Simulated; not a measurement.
# The substitutional impurity N_C in SiC (F-43m) at charge −1

One charge state (−1) of a substitutional impurity in SiC (F-43m), run in a cell of 54 host atoms with 1 C taken out and 1 N put in.

Calculated with an electronic-structure code; plane-wave PAW DFT, r2SCAN, HSE06 and PBE0; relaxation and single points of a defect supercell at fixed charge in a uniform background.

This is a report of a sequence of runs, with most program output left out.

In doubt: the hybrid run may have settled on a false gap or state (step 5), so the values of those runs are not to be relied on.

## Step 1: The structure

The cell holds 54 atoms: 27 Si, 26 C and 1 N. Its edges and angles: a = 9.242 Å, b = 9.242 Å, c = 9.242 Å, α = 60.0°, β = 60.0°, γ = 60.0°. It derives from SiC (space group F-43m). Nearest the centre at fractional (0.417, 0.417, 0.417): N28 at 0.00 Å, Si29 at 1.89 Å, Si33 at 1.89 Å, Si45 at 1.89 Å, Si27 at 1.89 Å, C46 at 3.08 Å, C34 at 3.08 Å, C16 at 3.08 Å. The cell carries charge −1.

As a file:

```xyz
54
Lattice="0.0000 6.5349 6.5349 6.5349 0.0000 6.5349 6.5349 6.5349 0.0000" Properties=species:S:1:pos:R:3 pbc="T T T"
Si    0.0000    0.0000    0.0000
C     1.0891    1.0891    1.0891
Si    2.1783    2.1783    0.0000
C     3.2674    3.2674    1.0891
Si    4.3566    4.3566    0.0000
C     5.4457    5.4457    1.0891
Si    2.1783    0.0000    2.1783
C     3.2674    1.0891    3.2674
Si    4.3566    2.1783    2.1783
C     5.4457    3.2674    3.2674
Si    6.5349    4.3566    2.1783
C     7.6240    5.4457    3.2674
Si    4.3566    0.0000    4.3566
C     5.4457    1.0891    5.4457
Si    6.5349    2.1783    4.3566
C     7.6240    3.2674    5.4457
Si    8.7132    4.3566    4.3566
C     9.8023    5.4457    5.4457
Si    0.0000    2.1783    2.1783
C     1.0891    3.2674    3.2674
Si    2.1783    4.3566    2.1783
C     3.2674    5.4457    3.2674
Si    4.3566    6.5349    2.1783
C     5.4457    7.6240    3.2674
Si    2.1783    2.1783    4.3566
C     3.2674    3.2674    5.4457
Si    4.3566    4.3566    4.3566
N     5.4457    5.4457    5.4457
Si    6.5349    6.5349    4.3566
C     7.6240    7.6240    5.4457
Si    4.3566    2.1783    6.5349
C     5.4457    3.2674    7.6240
Si    6.5349    4.3566    6.5349
C     7.6240    5.4457    7.6240
Si    8.7132    6.5349    6.5349
C     9.8023    7.6240    7.6240
Si    0.0000    4.3566    4.3566
C     1.0891    5.4457    5.4457
Si    2.1783    6.5349    4.3566
C     3.2674    7.6240    5.4457
Si    4.3566    8.7132    4.3566
C     5.4457    9.8023    5.4457
Si    2.1783    4.3566    6.5349
C     3.2674    5.4457    7.6240
Si    4.3566    6.5349    6.5349
C     5.4457    7.6240    7.6240
Si    6.5349    8.7132    6.5349
C     7.6240    9.8023    7.6240
Si    4.3566    4.3566    8.7132
C     5.4457    5.4457    9.8023
Si    6.5349    6.5349    8.7132
C     7.6240    7.6240    9.8023
Si    8.7132    8.7132    8.7132
C     9.8023    9.8023    9.8023
```

Screening for the image-charge correction: ε∞ = 7.06, ε0 = 10.43, computed on the host (DFPT, PBEsol, on the r2SCAN cell), and a cell off the functional's own equilibrium shifts the ionic part.

The cell's shortest repeat is 9.2 Å.

## Step 2: Relaxation, r2SCAN

Random displacements of about 0.05 Å break the site symmetry at the start, so that the relaxation can reach a distorted minimum if there is one. Forces are taken on a 2×2×2 shifted mesh. The cell holds 1 electron more than the neutral one, with a uniform background that keeps it neutral on the whole.

Input file qm1.relax/input.yaml:

```yaml
crystal:
  lattice:
    - [0.0, 2.17829624, 2.17829624]
    - [2.17829624, 0.0, 2.17829624]
    - [2.17829624, 2.17829624, 0.0]
  atoms:
    - { symbol: Si, position: [0.0, 0.0, 0.0] }
    - { symbol: C, position: [0.25, 0.25, 0.25] }
  supercell: [3, 3, 3]
  defects: [{ substitution: { at: 27, symbol: "N" } }]
total_charge: -1
basis:
  ecutwfc: 500
  xc_grid: 2
hamiltonian:
  xc: r2scan
  pseudopotentials: { kind: paw, paw: { folder: soft_1 } }
kpoints:
  mp_grid: { grid: [2, 2, 2], shift: [0.5, 0.5, 0.5] }
scf:
  occupations: { method: fixed }
  max_iter: 80
output:
  forces: true
  charged_corrections:
    epsilon: 7.06
    static_epsilon: 10.43
    defect_position: [0.416667, 0.416667, 0.416667]
relax:
  f_tol: 0.02
  max_steps: 60
  random_displacement: { amplitude: 0.05, seed: 9415 }
checkpoint:
  write: "../qm1.relax.run"
  compress: false
  write_wavefunctions: true
  write_every: 100000
```

Command:

```bash
dft run input.yaml --threads 8 --pin off --max-ram 18841MiB --backend cpu --events-out ev --progress --plain --runs-dir out
```

It took 53 s on 8 threads of Arm Neoverse V2, shared host; peak memory 2.8 GiB; 6.8 min of CPU time.

Step by step:

```tsv
step	energy less that of the first step (eV)	largest force component (eV/Å)
1	0.0000	2.2870
2	-1.3748	1.2584
3	-1.8994	0.0482
4	-1.8994	0.0483
5	-1.9002	0.0154
```

The atoms that moved most (Å, from the sites as typed, ahead of the random displacement, the mean shift of all atoms taken out):

```tsv
atom	dx	dy	dz	length
Si27	-0.021	-0.021	-0.021	0.036
Si45	-0.021	0.018	0.019	0.034
Si29	0.019	0.018	-0.021	0.033
Si33	0.018	-0.020	0.018	0.032
C24	-0.003	-0.007	0.009	0.012
C16	-0.007	0.009	-0.003	0.012
C40	0.009	-0.007	-0.003	0.012
C32	-0.003	0.009	-0.007	0.012
```

The largest force component ends at 0.0154 eV/Å, within the tolerance of 0.02 eV/Å. The energy fell by 1.90 eV, counted from the randomly displaced start.

Neighbours of N28 at the end:

```tsv
atom	distance (Å)
Si33	1.918
Si29	1.920
Si45	1.921
Si27	1.921
C16	3.069
C32	3.069
C26	3.069
C22	3.069
C10	3.069
C12	3.069
C44	3.070
C24	3.070
C40	3.070
C34	3.072
C30	3.073
C46	3.073
```

## Step 3: Relaxing the atoms, HSE06

A change of functional changes the forces, most of all where a carrier localises, so the structure is relaxed again under HSE06.

The sampling is now one point at (¼, ¼, ¼).

Input file qm1.hrelax/input.yaml:

```yaml
crystal:
  checkpoint: "../qm1.relax.run"
  host: checkpoint
total_charge: -1
basis:
  ecutwfc: 420
  xc_grid: 2
hamiltonian:
  xc: hse06
  pseudopotentials: { kind: paw, paw: { folder: soft_1 } }
kpoints:
  mp_grid: { grid: [1, 1, 1], shift: [0.25, 0.25, 0.25] }
scf:
  occupations: { method: fixed }
  max_iter: 80
output:
  forces: true
  charged_corrections:
    epsilon: 7.06
    static_epsilon: 10.43
    defect_position: [0.416667, 0.416667, 0.416667]
relax:
  f_tol: 0.03
  max_steps: 40
  escape_saddle: false
checkpoint:
  write: "../qm1.hrelax.run"
  compress: false
  write_wavefunctions: true
  write_every: 100000
```

Elapsed: 86 s, on 8 threads; peak memory 1.3 GiB; 11 min of CPU time.

The steps of the relaxation:

```tsv
step	energy less that of the first step (eV)	largest force component (eV/Å)
1	0.0000	0.5094
2	-0.0509	0.1793
3	-0.0582	0.0595
4	-0.0591	0.0172
```

The atoms that moved most (Å):

```tsv
atom	dx	dy	dz	length
Si27	-0.015	-0.014	-0.015	0.025
Si47	0.007	-0.016	0.008	0.020
Si51	0.007	0.008	-0.016	0.019
Si35	-0.016	0.008	0.007	0.019
Si1	-0.009	-0.009	-0.008	0.015
Si53	-0.008	-0.008	-0.008	0.014
Si21	0.005	-0.012	0.005	0.014
Si25	0.005	0.005	-0.012	0.014
```

The largest force component ends at 0.0172 eV/Å, within the tolerance of 0.03 eV/Å. The energy fell by 0.06 eV.

Neighbours of N28 at the end:

```tsv
atom	distance (Å)
Si33	1.927
Si29	1.928
Si45	1.928
Si27	1.933
C26	3.064
C10	3.064
C22	3.064
C16	3.068
C32	3.068
C12	3.068
C44	3.068
C24	3.068
C40	3.068
C34	3.091
C30	3.091
C46	3.091
```

## Step 4: Single point

Defect states can disperse in a cell of this size, so the energy is taken again at a 2×2×2 shifted mesh, on the relaxed structure. This run also reports how far each state near the gap is spread.

The sampling is now a 2×2×2 shifted mesh.

Input file qm1.hyb/input.yaml:

```yaml
crystal:
  checkpoint: "../qm1.hrelax.run"
  host: checkpoint
total_charge: -1
basis:
  ecutwfc: 420
  xc_grid: 2
hamiltonian:
  xc: hse06
  pseudopotentials: { kind: paw, paw: { folder: soft_1 } }
kpoints:
  mp_grid: { grid: [2, 2, 2], shift: [0.5, 0.5, 0.5] }
scf:
  occupations: { method: fixed }
  max_iter: 80
output:
  forces: true
  charged_corrections:
    epsilon: 7.06
    static_epsilon: 10.43
    defect_position: [0.416667, 0.416667, 0.416667]
  eigenvalues: true
  eigenstates: { localisation: true }
  populations: true
checkpoint:
  read: "../qm1.hrelax.run"
  write: "../qm1.hyb.run"
  compress: false
  write_wavefunctions: false
  write_every: 100000
```

Wall time 2.5 min (8 threads); peak memory 7.5 GiB.

Under HSE06 at a 2×2×2 shifted mesh the largest force component on this structure is 0.48 eV/Å, so it isn't at rest in these settings.

From eigenstates.tsv, first k-point; energies on the run's zero. The participation number counts the atoms that a state is spread over, of 54; bands count from 0.

```tsv
spin	band	energy (eV)	occupation	participation	largest share on	share
both	103	8.086	2.00	34.4	C54	0.05
both	104	8.147	2.00	39.6	C14	0.04
both	105	8.147	2.00	39.6	C6	0.04
both	106	8.696	2.00	37.0	C42	0.04
both	107	8.696	2.00	37.0	C50	0.04
both	108	11.791	2.00	43.2	Si29	0.04
both	109	12.234	0.00	50.0	Si45	0.03
both	110	12.235	0.00	50.0	Si33	0.03
both	111	12.749	0.00	48.7	Si1	0.03
both	112	12.998	0.00	50.8	Si45	0.03
both	113	12.998	0.00	50.8	Si33	0.03
```

Under HSE06 at the first k-point of a 2×2×2 shifted mesh, the highest filled state is spread over 43 of 54 atoms, and the lowest empty one, 0.44 eV above it, is spread over 50 of 54 atoms.

Valence electrons by atom (Löwdin), nearest atoms first, with the excess over far atoms of the same element, which can also hold differences between inequivalent host sites (the log counts sites from 0):

```tsv
atom	distance from the centre (Å)	electrons	excess
N28	0.02	5.836	-
Si33	1.92	2.949	-0.041
Si45	1.93	2.949	-0.041
Si29	1.93	2.949	-0.041
Si27	1.95	2.955	-0.036
C32	3.06	4.965	-0.003
C16	3.06	4.965	-0.003
C44	3.07	4.965	-0.003
```

## Step 5: Single point, PBE0

PBE0 on the same structure is run to see how far the result rests on the functional.

qm1.hyb2/input.yaml, as its differences from qm1.hyb/input.yaml of step 4:

```diff
@@ -8,3 +8,3 @@
 hamiltonian:
-  xc: hse06
+  xc: pbe0
   pseudopotentials: { kind: paw, paw: { folder: soft_1 } }
@@ -22,7 +22,5 @@
   eigenvalues: true
-  eigenstates: { localisation: true }
-  populations: true
 checkpoint:
   read: "../qm1.hrelax.run"
-  write: "../qm1.hyb.run"
+  write: "../qm1.hyb2.run"
   compress: false
```

It took 2.8 min on 8 threads; peak memory 7.5 GiB; 21 min of CPU time.

Under PBE0 at a 2×2×2 shifted mesh the largest force component on this structure is 0.47 eV/Å, so it isn't at rest in these settings. Filled and empty levels lie 0.94 eV apart.

## Step 6: Outcome

```
charge                                                                 : −1
total moment                                                           : none, the run has no spin polarisation
energy gained in the first finished relaxation of this state as set up : 1.90 eV, from the randomly displaced start
largest displacement from the ideal sites (HSE06)                      : 0.06 Å, counted against the far atoms
neighbours of N28 (HSE06)                                              : Si 1.93, Si 1.93, Si 1.93, Si 1.93, C 3.06, C 3.06, C 3.06, C 3.07, C 3.07, C 3.07, C 3.07, C 3.07, C 3.07, C 3.09 Å
move of N28 off its site                                               : 0.01 Å
highest filled state at the first k-point                              : spread over 43 of 54 atoms
lowest empty state at the first k-point                                : 0.44 eV above it, spread over 50 of 54 atoms
```

What this shows: At charge −1 the cell relaxes by 1.90 eV from its start (a figure that depends in part on that start) in its first finished relaxation; after the last one (HSE06) atoms stand up to 0.06 Å from the ideal sites; at the first k-point the highest filled state is spread over 43 of 54 atoms and the lowest empty one lies 0.44 eV above it. The energy fell by 1.900 eV from the randomly displaced start; against the sites as typed, Si27 ends farthest off, by 0.04 Å, once the mean shift is taken out. Under HSE06, first to last step the energy falls by 0.059 eV; the largest move, 0.025 Å, is that of Si27. Under HSE06 at a 2×2×2 shifted mesh the largest force component on this structure is 0.48 eV/Å, so it isn't at rest in these settings. Keep in mind: the structures are those of HSE06; force components of up to 0.47 eV/Å remain in a run at the final settings.

[Logs are printed without paths, hosts, clocks, repeated set-up lines and the standing remarks that a program may print on its own settings, such as how far it seeks lower states.]

[Hosts, paths, dates, database ids (printed as entryN), source tags and the programs' standing remarks are cut or masked in the printed files.]

[A defect's name tells the site on which it was built; relaxed atoms can leave that site.]

[For some hosts the program warned that the k-mesh of the response run may be too coarse for force constants and the static dielectric constant; such warnings are not shown here.]
